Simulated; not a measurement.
# RbZnH3 in Pmc2_1, a phase reached by a soft mode: a soft mode frozen in

Wanted: the energy along a soft mode of RbZnH3 in Pmc2_1, a phase reached by a soft mode and the structure at the end.

Program: an electronic-structure code. Level of theory: DFT PBEsol, scalar-relativistic, plane waves, PAW; PAW set soft_1. Results are calculated unless marked as measured.

The structure was built from a prototype and need not be the compound's stable phase.

**1. The starting structure**

It takes space group Pmc2_1 (No. 26, orthorhombic). Conventional cell: a = 5.368 Å, b = 5.777 Å, c = 5.142 Å, α = 90.00°, β = 90.00°, γ = 90.00°. Rb has 8 H at 2.84 to 3.01 Å nearest. Nearest to Zn lie 4 H at 1.60 to 1.73 Å. H has 2 Zn at 1.71 to 1.73 Å and 6 H at 2.62 to 2.69 Å and 2 Rb at 3.01 Å nearest. Nearest to H lie 1 Zn at 1.60 Å and 4 H at 2.50 to 2.87 Å and 3 Rb at 2.84 to 2.90 Å. Farther neighbours are not listed.

As a file:

```cif
data_structure
_symmetry_space_group_name_H-M 'P 1'
_symmetry_Int_Tables_number 1
_cell_length_a 5.3682
_cell_length_b 5.7773
_cell_length_c 5.1418
_cell_angle_alpha 90.000
_cell_angle_beta 90.000
_cell_angle_gamma 90.000
_cell_volume 159.47
loop_
_atom_site_label
_atom_site_type_symbol
_atom_site_fract_x
_atom_site_fract_y
_atom_site_fract_z
_atom_site_occupancy
Rb1 Rb 0.00000 0.25390 0.48879 1
Rb2 Rb 0.00000 0.74610 0.98879 1
Zn3 Zn 0.50000 0.82327 0.46621 1
Zn4 Zn 0.50000 0.17673 0.96621 1
H5 H 0.50000 0.93159 0.15256 1
H6 H 0.23280 0.29537 0.99546 1
H7 H 0.50000 0.06841 0.65256 1
H8 H 0.23280 0.70463 0.49546 1
H9 H 0.76720 0.70463 0.49546 1
H10 H 0.76720 0.29537 0.99546 1
```

**2. Modes at Γ**

This phase was reached earlier by freezing in an unstable mode of a structure of higher symmetry and relaxing. Its zone-centre modes can show that it is still unstable.

File input.yaml:

```yaml
crystal:
  lattice:
    - [5.3682094141, 0.0, 0.0]
    - [0.0, 5.7773161094, 0.0]
    - [0.0, 0.0, 5.1417966217]
  atoms:
    - { symbol: Rb, position: [0.0, 0.2538979378, 0.4887926844] }
    - { symbol: Rb, position: [0.0, 0.7461020622, 0.9887926844] }
    - { symbol: Zn, position: [0.5, 0.823267104, 0.4662101615] }
    - { symbol: Zn, position: [0.5, 0.176732896, 0.9662101615] }
    - { symbol: H, position: [0.5, 0.9315887631, 0.1525562933] }
    - { symbol: H, position: [0.2327973769, 0.2953702632, 0.995457243] }
    - { symbol: H, position: [0.5, 0.0684112369, 0.6525562933] }
    - { symbol: H, position: [0.2327973769, 0.7046297368, 0.495457243] }
    - { symbol: H, position: [0.7672026231, 0.7046297368, 0.495457243] }
    - { symbol: H, position: [0.7672026231, 0.2953702632, 0.995457243] }
kpoints:
  mp_grid: { grid: [4, 4, 4] }
hamiltonian:
  xc: pbesol
  pseudopotentials: { kind: paw, paw: { folder: soft_1 }, xc_functional: pbe }
scf:
  occupations: { method: fixed }
output:
  eigenvalues: true
phonons:
  method: dfpt
  dielectric: true
  rigid_motions: translations
```

On the command line:

```sh
dft run input.yaml --threads 4 --pin off --max-ram 16384MiB --backend cpu --events-out ev --progress --plain --runs-dir out
```

Numbers of over 12 decimals in the logs are rounded to 6 here.

What it wrote:

```text
Engine: dft, aarch64-unknown-linux-gnu
Pseudopotentials: kind: paw
Pseudopotential: Rb, paw, valence charge 9, recommended cutoff 420 eV (normal), soft_1/Rb.paw
Pseudopotential: Zn, paw, valence charge 12, recommended cutoff 420 eV (normal), soft_1/Zn.paw
Pseudopotential: H, paw, valence charge 1, recommended cutoff 420 eV (normal), soft_1/H.paw
Functional definition: PBEsol
  exchange = pbesol_x
  correlation = pbesol_c
Crystal: 10 atoms, lattice volume = 159.467 Å³
Basis set: ecut = 420 eV, 3123 PW (Γ), exchange–correlation on 72×80×72 points (8 copies of the dense FFT grid, shifted against one another)
Bands: 34, of which v1, the nominal top of the filled ones, is band 24 counted from 1 (23 counted from 0)
Symmetry: 4 space group operations
k-points: 36 of 64 (irreducible under 1 space group operation, time reversal used)
Non-local potential: Rb, projectors of the file, l = 0: 3, l = 1: 2, l = 2: 2
Non-local potential: Zn, projectors of the file, l = 0: 2, l = 1: 2, l = 2: 3, l = 3: 1
Non-local potential: H, projectors of the file, l = 0: 2, l = 1: 1
PAW form: soft (Blöchl's): semilocal exchange-correlation on the pseudo side does not see the compensation charge
PAW frozen core: Rb, regenerated for the run's functional, and the local potential with it (the file was generated under x = pbe(κ = 0.804, μ = 0.219515), c = pbe(β = 0.066725))
PAW frozen core: Zn, regenerated for the run's functional, and the local potential with it (the file was generated under x = pbe(κ = 0.804, μ = 0.219515), c = pbe(β = 0.066725))
PAW one-centre angular grid: Rb, 110 points (default); XC on 64 Gauss nodes
PAW one-centre angular grid: Zn, 590 points (default); XC on 64 Gauss nodes
PAW one-centre angular grid: H, 110 points (default); XC on 64 Gauss nodes
Initial density: superposition of atomic densities (chi_scale 0.1, normalization cell, long waves kept (reshape's long-wave potential 0.05 eV rms))
Initial wavefunctions: pseudopotential atomic-orbital guess
Functional: x = pbesol(κ = 0.804, μ = 0.123457), c = pbesol(β = 0.046)
SCF iter   1: F=—  HF=-13095.565746 eV  |F-HF|=—  |Δ(HF+E_count)|=         —  Δρ=1.19e-1  dr2=1.74e1  ethr=3.10e-3  ⟨swp⟩=4.8  Hψ=4845  notcnv=0  defer=270
preconditioner: auto → Resta (q_TF=auto, 2.234 Å⁻¹)  ε∞=4.6  [insulator: Δε(μ)=2.537 eV  Ē_g=10.318 eV  n_scr=28 (ndim 8)  ℏωp=19.5 eV  f_vac=0.000  ε∞_Penn≈4.6]
SCF iter   2: F=—  HF=-13092.533978 eV  |F-HF|=—  |Δ(HF+E_count)|=    3.03e0  Δρ=6.07e-2  dr2=2.83e0  ethr=3.10e-3  ⟨swp⟩=3.1  Hψ=3016  notcnv=0  defer=257
SCF iter   3: F=—  HF=-13091.236325 eV  |F-HF|=—  |Δ(HF+E_count)|=    1.30e0  Δρ=1.73e-2  dr2=5.83e-1  ethr=3.10e-3  ⟨swp⟩=2.0  Hψ=2302  notcnv=0  defer=152
SCF iter   4: F=—  HF=-13091.122808 eV  |F-HF|=—  |Δ(HF+E_count)|=   1.14e-1  Δρ=5.34e-3  dr2=4.47e-2  ethr=1.21e-3  ⟨swp⟩=2.2  Hψ=2144  notcnv=0  defer=286
SCF iter   5: F=—  HF=-13091.141502 eV  |F-HF|=—  |Δ(HF+E_count)|=   1.87e-2  Δρ=3.13e-3  dr2=1.23e-2  ethr=9.31e-5  ⟨swp⟩=2.8  Hψ=1771  notcnv=0  defer=288
SCF iter   6: F=—  HF=-13091.141478 eV  |F-HF|=—  |Δ(HF+E_count)|=   2.39e-5  Δρ=4.99e-4  dr2=3.54e-4  ethr=2.56e-5  ⟨swp⟩=2.0  Hψ=1729  notcnv=0  defer=288
SCF iter   7: F=—  HF=-13091.142011 eV  |F-HF|=—  |Δ(HF+E_count)|=   5.33e-4  Δρ=6.90e-4  dr2=4.66e-4  ethr=7.37e-7  ⟨swp⟩=2.0  Hψ=2290  notcnv=0  defer=288
SCF iter   8: F=—  HF=-13091.141911 eV  |F-HF|=—  |Δ(HF+E_count)|=   9.95e-5  Δρ=1.87e-4  dr2=3.81e-5  ethr=7.37e-7  ⟨swp⟩=2.0  Hψ=1582  notcnv=0  defer=235
SCF iter   9: F=—  HF=-13091.141903 eV  |F-HF|=—  |Δ(HF+E_count)|=   7.83e-6  Δρ=1.56e-5  dr2=2.84e-7  ethr=7.93e-8  ⟨swp⟩=2.0  Hψ=1651  notcnv=0  defer=167
SCF iter  10: F=—  HF=-13091.141900 eV  |F-HF|=—  |Δ(HF+E_count)|=   3.10e-6  Δρ=3.00e-6  dr2=1.33e-8  ethr=5.91e-10  ⟨swp⟩=2.1  Hψ=1734  notcnv=0  defer=146
SCF iter  11: F=—  HF=-13091.141900 eV  |F-HF|=—  |Δ(HF+E_count)|=   2.69e-9  Δρ=9.05e-7  dr2=8.18e-10  ethr=2.78e-11  ⟨swp⟩=2.0  Hψ=1873  notcnv=0  defer=146
SCF iter  12: F=-13091.141900 eV  HF=-13091.141900 eV  |F-HF|=1.46e-11  |Δ(HF+E_count)|=  1.75e-10  Δρ=1.32e-7  dr2=2.64e-11  ethr=1.00e-12  ⟨swp⟩=17.1  Hψ=9894  notcnv=0
SCF 1 converged in 12 iterations: F = -13091.141900 eV  dr2 = 2.64e-11
  greatest PAW one-centre occupation: 0.983 electrons in one spin orbital (limit 2), on the Zn atom at site 2 (counted from 0), in its partial waves of l = 2
DFPT response loops at Γ: preconditioner auto → Resta (q_TF=auto, 2.234 Å⁻¹)  ε∞=4.5 (no band partly filled); β = 1.00, the filter's whole step (`scf.mixing.beta` (0.50) is not read by the response loops at its default; to damp them type it under 1.00, their step now; it binds the ground state too); Broyden in place of MSR1
── the response to a field inside a basis, on 6×6×6 k-points: an SCF that follows is theirs, and a resumed run solves both again ──
Bands: 25, of which v1, the nominal top of the filled ones, is band 24 counted from 1 (23 counted from 0)
k-points: 27 of 216 (time reversal used)
Initial density: handed on by an earlier stage of this run
Initial wavefunctions: pseudopotential atomic-orbital guess (no wavefunctions were taken with the density)
Eigensolver: Dense (27 Hₖ)
SCF iter   1: F=—  HF=-13091.122836 eV  |F-HF|=—  |Δ(HF+E_count)|=         —  Δρ=1.55e-4  dr2=8.82e-6  ethr=1.00e-1
preconditioner: auto → Resta (q_TF=auto, 2.234 Å⁻¹)  ε∞=5.0  [insulator: Δε(μ)=3.278 eV  Ē_g=9.806 eV  n_scr=28 (ndim 8)  ℏωp=19.5 eV  f_vac=0.040  ε∞_Penn≈5.0]
SCF iter   2: F=—  HF=-13091.122852 eV  |F-HF|=—  |Δ(HF+E_count)|=   1.57e-5  Δρ=9.86e-5  dr2=4.99e-6  ethr=1.84e-8
SCF iter   3: F=—  HF=-13091.122859 eV  |F-HF|=—  |Δ(HF+E_count)|=   6.74e-6  Δρ=4.32e-5  dr2=1.31e-6  ethr=1.04e-8
SCF iter   4: F=-13091.122859 eV  HF=-13091.122858 eV  |F-HF|=2.82e-8  |Δ(HF+E_count)|=   1.28e-7  Δρ=5.46e-6  dr2=4.81e-8  ethr=2.73e-9
SCF 1 converged in 4 iterations: F = -13091.122859 eV  dr2 = 4.81e-8
  greatest PAW one-centre occupation: 0.983 electrons in one spin orbital (limit 2), on the Zn atom at site 3 (counted from 0), in its partial waves of l = 2
DFPT response loops at Γ: preconditioner auto → Resta (q_TF=auto, 2.234 Å⁻¹)  ε∞=4.3 (no band partly filled); β = 1.00, the filter's whole step (`scf.mixing.beta` (0.50) is not read by the response loops at its default; to damp them type it under 1.00, their step now; it binds the ground state too); Broyden in place of MSR1
WARN: field response: ε∞ stands inside a basis, on 6×6×6 points; the force constants stand on the 4×4×4 k-mesh, whose period is 12.00 times the interband length at k = (0.0000, -0.5000, 0.0000), direct gap 3.666 eV, under 14: take them and everything formed from them as unconverged, and compare with a denser kpoints.mp_grid
SCF converged after 12 iterations
Free energy (F): -13091.141900 eV
Harris-Foulkes:  -13091.141900 eV  (|F-HF|=1.46e-11)
Internal energy: -13091.141900 eV  (E = F + TS)
E sigma→0 (E₀):  -13091.141900 eV
Fermi energy:    2.754691 eV
--- Per-component energies (eV) ---
  E_band       = -234.063822
  E_kinetic    = 737.447211
  E_local      = -5942.485238  (includes V_loc(G=0)·N_el)
  E_nonlocal   = 2015.908799
  E_hartree    = 2151.960445
  E_xc         = -454.278362
  E_vxc        = -429.158468  (∫ρ·V_xc dr)
  E_paw        = -8866.019695  (= ΣΔE_a)
  E_vpaw       = -919.691239  (= ΣTr[D̂ρ^β])
  E_aug_tail   = -0.005980  (compensation charges beyond the density's cutoff)
  E_ewald      = -2735.511136
  E_core_change = 1.842054  (= ΣΔE_core)
  E_smearing   = -0.000000  (= −TS)
  E_closure    = -0.000000  (closes the sum)
  Σ components = -13091.141900   (vs F -13091.141900, Δ=0.00e0)
--- Band table (eV; the first three rows and the last of 36) ---
  k-point 0: bands = [... 20 lower, 1.5047, 1.6004, 1.8051, 2.4172, 6.1073, 6.4981, 6.9685, 7.5411, ... 6 higher]
  k-point 1: bands = [... 20 lower, 1.4411, 1.6386, 1.7766, 2.1770, 6.5134, 6.9479, 7.2422, 7.4096, ... 6 higher]
  k-point 2: bands = [... 20 lower, 1.6472, 1.6472, 1.8536, 1.8536, 6.5091, 6.5091, 7.5756, 7.5756, ... 6 higher]
  k-point 35: bands = [... 20 lower, 1.2742, 1.2742, 1.6650, 1.6650, 6.3965, 6.3965, 8.8351, 8.8351, ... 6 higher]
--- Phonons (Γ-DFPT): 12 representative perturbations + reference, on 36 of 64 k-points (Σ response iterations 46) ---
  k mesh reduced under 1 symmetry operation, with k and −k counted as one. Each operation leaves every solved perturbation unchanged. A smaller set is not considered because the run solves the response to a homogeneous field
  ASR residual: 1.447e-4 → 0.000e0 eV/Å²; symmetrization residual: 8.194e-7 eV/Å²
  ASR residual per site (eV/Å²): 9.22e-5 9.22e-5 1.45e-4 1.45e-4 2.90e-5 2.70e-5 2.90e-5 2.70e-5 2.70e-5 2.70e-5
  Γ frequencies (cm⁻¹): -22.57 0.00 0.00 0.00 63.57 63.69 80.01 85.33 85.40 101.70 103.78 138.89 195.25 327.84 388.59 474.45 531.28 580.65 597.30 614.45 646.68 675.82 708.67 793.85 1543.92 1544.27 1620.12 1620.29 1679.43 1683.00
  ε∞ (high-frequency dielectric tensor):
        3.523468     0.000000     0.000000
        0.000000     3.321098     0.000000
        0.000000     0.000000     3.722760
  softest optical mode at Γ: -22.57 cm⁻¹; the repairs (sum rule, projections) moved no ω² at Γ by more than (3.91 cm⁻¹)²
  Born effective charges Z* (e; rows j = field, columns β = displacement):
    site 0:
         1.24225    0.00000    0.00000
        -0.00000    1.11690   -0.01751
        -0.00000   -0.01794    1.13637
    site 1:
         1.24225    0.00000    0.00000
        -0.00000    1.11690    0.01751
        -0.00000    0.01794    1.13637
    site 2:
         0.89808    0.00000    0.00000
        -0.00000    0.92064   -0.10247
         0.00000    0.26499    1.36306
    site 3:
         0.89808    0.00000    0.00000
        -0.00000    0.92064    0.10247
         0.00000   -0.26499    1.36306
    site 4:
        -0.45163    0.00000    0.00000
        -0.00000   -0.71393    0.38199
         0.00000    0.39719   -1.14352
    site 5:
        -0.84435    0.16790    0.02764
         0.18672   -0.66181   -0.05289
         0.03000    0.01711   -0.67796
    site 6:
        -0.45163    0.00000    0.00000
        -0.00000   -0.71393   -0.38199
         0.00000   -0.39719   -1.14352
    site 7:
        -0.84435   -0.16790    0.02764
        -0.18672   -0.66181    0.05289
         0.03000   -0.01711   -0.67796
    site 8:
        -0.84435    0.16790   -0.02764
         0.18672   -0.66181    0.05289
        -0.03000   -0.01711   -0.67796
    site 9:
        -0.84435   -0.16790   -0.02764
        -0.18672   -0.66181   -0.05289
        -0.03000    0.01711   -0.67796
  Z* charge neutrality: 2.775e-3 e pre-enforcement
  solved inside a basis spanned on kpoints, on 6×6×6 k-points, its susceptibility summed on 6×6×8: ε∞ is read to err by 1.2e-2, Z* by 1.3e-2 e (field_mesh: kpoints solves on kpoints); Z* is corrected for what the basis lacks
  optical modes at Γ without the LO–TO term, one row a degenerate level:
      ω (cm⁻¹)  modes    IR ((D/Å)²/amu)
        -22.57      1             0.0000
         63.57      1             0.1676
         63.69      1             1.1000
         80.01      1             0.0067
         85.33      1             0.0000
         85.40      1             0.2384
        101.70      1             1.9326
[...]
optical modes at Γ + LO–TO along q̂ = [1.0000, 0.0000, 0.0000]:
      ω (cm⁻¹)  modes    IR ((D/Å)²/amu)
[...]
optical modes at Γ + LO–TO along q̂ = [0.0000, 1.0000, 0.0000]:
      ω (cm⁻¹)  modes    IR ((D/Å)²/amu)
[...]
optical modes at Γ + LO–TO along q̂ = [0.0000, 0.0000, 1.0000]:
      ω (cm⁻¹)  modes    IR ((D/Å)²/amu)
[...]
614.45      1            20.2573
        642.08      1             0.7026
        675.82      1             0.7203
        708.67      1             0.0000
        761.62      1            60.8743
        793.85      1             2.5705
       1544.27      1            31.7645
       1593.86      1            48.8652
       1620.12      1            56.2528
       1620.29      1             0.0000
       1679.43      1             3.2228
       1683.23      1             0.3661
```

It took 90 s on 4 threads of Arm Neoverse V2, shared host; peak memory 1.2 GiB; 5.7 min of CPU time.

The column dr2 measures how far the density is from self-consistency, as an energy; F and HF (Harris–Foulkes) agree once it is small.

A gap read on the k-mesh alone can miss the band edges.

This step gave:

```yaml
gap_on_the_k_mesh: 2.944 eV
volume_per_atom: 15.95 Å³
sum_rule_residual_before_enforcement: 1.45e-4 eV/Å²
miss_of_the_charge_sum_rule: 0.002775 e
estimated_error_of_the_dielectric_tensor: 0.01207
estimated_error_of_the_born_charges: 0.01341 e
point_group: mm2
highest_optical_mode_at_the_zone_centre_no_lo_to_term: 1683 cm⁻¹
lowest_optical_zone_centre_mode: -22.57 cm⁻¹
mean_high_frequency_dielectric_constant: 3.522
largest_born_charge_third_of_the_trace: 1.165 e
top_of_the_zone_centre_spectrum_with_the_field: 1687 cm⁻¹
```

Patterns of degenerate modes are one choice out of their space. The modes at Γ (shares of kinetic energy by element, %) (negative means imaginary):

```csv
mode,frequency (cm⁻¹),symmetry,Rb %,Zn %,H %
1,-22.6,A2,67,25,8
2,0.0,acoustic,56,42,2
3,0.0,acoustic,56,42,2
4,0.0,acoustic,56,42,2
5,63.6,A1,67,30,3
6,63.7,B2,45,53,2
7,80.0,B2,89,11,0
8,85.3,A2,32,60,8
9,85.4,A1,56,42,1
10,101.7,B1,44,53,3
11,103.8,A1,20,76,4
12,138.9,B2,10,88,2
13,195.2,B1,0,0,100
14,327.8,A2,1,7,92
15,388.6,A2,0,6,94
16,474.4,A1,0,5,95
17,531.3,B2,0,2,98
18,580.6,A1,0,3,97
19,597.3,B1,0,0,100
20,614.5,B1,0,3,97
21,646.7,A1,0,0,100
22,675.8,B2,0,2,98
23,708.7,A2,0,0,100
24,793.9,B2,0,1,99
25,1543.9,A1,0,0,100
26,1544.3,B2,0,1,99
27,1620.1,B1,0,2,98
28,1620.3,A2,0,2,98
29,1679.4,B2,0,0,100
30,1683.0,A1,0,0,100
```

Displacements in mode 1 (-22.6 cm⁻¹), the largest set to 1:
```
Rb1  0.66  0.00  0.00
Rb2 -0.66  0.00  0.00
Zn3 -0.46  0.00  0.00
Zn4  0.46  0.00  0.00
H5  -0.50  0.00  0.00
H6   0.96  1.00 -0.09
H7   0.50  0.00  0.00
H8  -0.96  1.00  0.09
H9  -0.96 -1.00 -0.09
H10  0.96 -1.00  0.09
```

Displacements in mode 29 (1679.4 cm⁻¹), the largest set to 1:
```
Rb1  0.00  0.00  0.00
Rb2  0.00  0.00  0.00
Zn3  0.00  0.01  0.00
Zn4  0.00  0.01  0.00
H5   0.00  0.49 -0.54
H6   1.00 -0.47 -0.12
H7   0.00  0.49  0.54
H8  -1.00 -0.47  0.12
H9   1.00 -0.47  0.12
H10 -1.00 -0.47 -0.12
```

Before it was imposed, the acoustic sum rule was missed by 1.4e-4 eV/Å² and the charge sum rule by 0.0028 e. Small misses are needed for a sound result but don't prove that mesh and cutoff are converged. The lowest optical mode is imaginary, 22.6i cm⁻¹, so the energy falls along it.

The log warns of the k mesh: “the force constants stand on the 4×4×4 k-mesh, whose period is 12.00 times the interband length at k = (0.0000, -0.5000, 0.0000), direct gap 3.666 eV, under 14: take them and everything formed from them as unconverged”.

**3. The mode frozen in, largest atomic shift 0 Å**

The mode followed lies at Γ with frequency 22.6i cm⁻¹, the softest among the wavevectors solved. At small amplitude the distorted cell has space group no. 4 by a symmetry search on the positions. The undistorted cell that holds it gives the zero of energy on the same k mesh.

Changes to input.yaml since step 2:

```diff
@@ -22,8 +22,6 @@
 scf:
-  occupations: { method: fixed }
+  occupations: { method: gaussian, width: 0.02 }
 output:
+  forces: true
+  stress: true
   eigenvalues: true
-phonons:
-  method: dfpt
-  dielectric: true
-  rigid_motions: translations
```

What it wrote:

```text
[...]
Crystal: 10 atoms, lattice volume = 159.467 Å³
Basis set: ecut = 420 eV, 3123 PW (Γ), exchange–correlation on 72×80×72 points (8 copies of the dense FFT grid, shifted against one another)
Bands: 34, of which v1, the nominal top of the filled ones, is band 24 counted from 1 (23 counted from 0)
Symmetry: 4 space group operations
[...]
k-points: 27 of 64 (time reversal used)
[...]
k-point 0: bands = [... 20 lower, 1.5047, 1.6004, 1.8051, 2.4172, 6.1073, 6.4980, 6.9685, 7.5411, ... 4 higher]
  k-point 1: bands = [... 20 lower, 1.4411, 1.6386, 1.7766, 2.1770, 6.5134, 6.9479, 7.2422, 7.4096, ... 4 higher]
  k-point 2: bands = [... 20 lower, 1.6472, 1.6472, 1.8536, 1.8536, 6.5091, 6.5091, 7.5756, 7.5756, ... 4 higher]
  k-point 26: bands = [... 20 lower, 1.2742, 1.2742, 1.6650, 1.6650, 6.3965, 6.3965, 8.8351, 8.8351, ... 4 higher]
[key lines of the parts left out:]
SCF converged after 10 iterations
Free energy (F): -13091.141900 eV
Fermi energy:    4.226932 eV
P = ⅓ Tr σ = -0.0004 GPa (-0.004 kbar)
```

Wall time 3.6 s (4 threads); peak memory 0.45 GiB; 14 s of CPU time.

This step gave:

```yaml
pressure: -3.77e-4 GPa
energy_from_the_undistorted_cell: 0 meV/atom
```

At this level the gap is 2.94 eV on the k-mesh of the self-consistent run, which can miss the band edges.

(Part 1 of 3 ends here.)

[Logs are printed without paths, hosts, clocks, repeated set-up lines and the standing remarks that a program may print on its own settings, such as how far it seeks lower states.]

[Hosts, paths, dates, database ids (printed as entryN), source tags and the programs' standing remarks are cut or masked in the printed files.]
